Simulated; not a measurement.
Computed results, one entry a study.

```json
{"subject": "Core levels in a random alloy: Ti13Al3 (Al on 19 % of the Ti sites, one arrangement)", "lattice_ang": [[-4.3503, 2.5635, 4.6357], [-4.3503, 2.5635, -4.6357], [-2.8623, -5.0614, 4.6357]], "atoms": [["Al", 0.8769, 0.6242, 0.7473], ["Ti", 0.3761, 0.1278, 0.7517], ["Ti", 0.2593, 0.7621, 0.5027], ["Ti", 0.7589, 0.2569, 0.4979], ["Ti", 0.6287, 0.8662, 0.2375], ["Ti", 0.1283, 0.3725, 0.2443], ["Ti", 0.4907, 0.4939, 0.0032], ["Ti", 0.0012, 0.9826, 0.9814], ["Ti", 0.3348, 0.3401, 0.5053], ["Ti", 0.8348, 0.8402, 0.5053], ["Ti", 0.7049, 0.4495, 0.2489], ["Ti", 0.2006, 0.9538, 0.2489], ["Al", 0.0806, 0.5821, 0.0016], ["Al", 0.5805, 0.0822, 0.0016], ["Ti", 0.9527, 0.2189, 0.7611], ["Ti", 0.4578, 0.7138, 0.7611]], "method": "DFT, PBE, plane-wave PAW, default files, scalar-relativistic", "program": "unnamed code", "settings_of_one_run": "cutoff 420 eV, 6×6×6 k-mesh, Fermi-Dirac occupations, smearing width 0.08 eV, photon energies (21.2, 60, 900, 1486.7, 5950) eV, gaussian fwhm 0.6 eV, lorentzian fwhm at zero 0.1 eV, lorentzian slope 0.03 eV per eV, sample temperature 300 K, light unpolarised, analyser angle 54.7 deg from the beam (unpolarised) or the polarisation (linear), emission gaussian fwhm 0.5 eV, DOS method Gaussian, paw, PAW set soft 2", "cost": "3 runs, 17 min in all on 4 threads of Arm Neoverse V1, shared host (the runs of this entry)", "notes": "In doubt: the core-hole state may not be the lowest (in some of the runs), which bears on core levels.", "results": {"spread_of_the_al_level_over_the_listed_sites": "0.14 eV", "spread_of_the_ti_level_over_the_listed_sites": "0.06 eV", "strongest_listed_peak_within_13_ev_of_the_zero_at_1486p7_ev": "0.8 eV binding, mostly Ti 3d", "strongest_listed_peak_within_13_ev_of_the_zero_at_21p2_ev": "0.7 eV binding, mostly Ti 3d", "ti_3d_centre_of_the_filled_part": "-1.33 eV (3.0 states an atom)"}}
```

[Logs are printed without paths, hosts, clocks, repeated set-up lines and the standing remarks that a program may print on its own settings, such as how far it seeks lower states.]

[Hosts, paths, dates, database ids (printed as entryN), source tags and the programs' standing remarks are cut or masked in the printed files.]

[Maps of the electrostatic potential energy from the program leave out the sawtooth potential of an applied field or a dipole correction, so their vacuum need not be flat; work functions include it.]
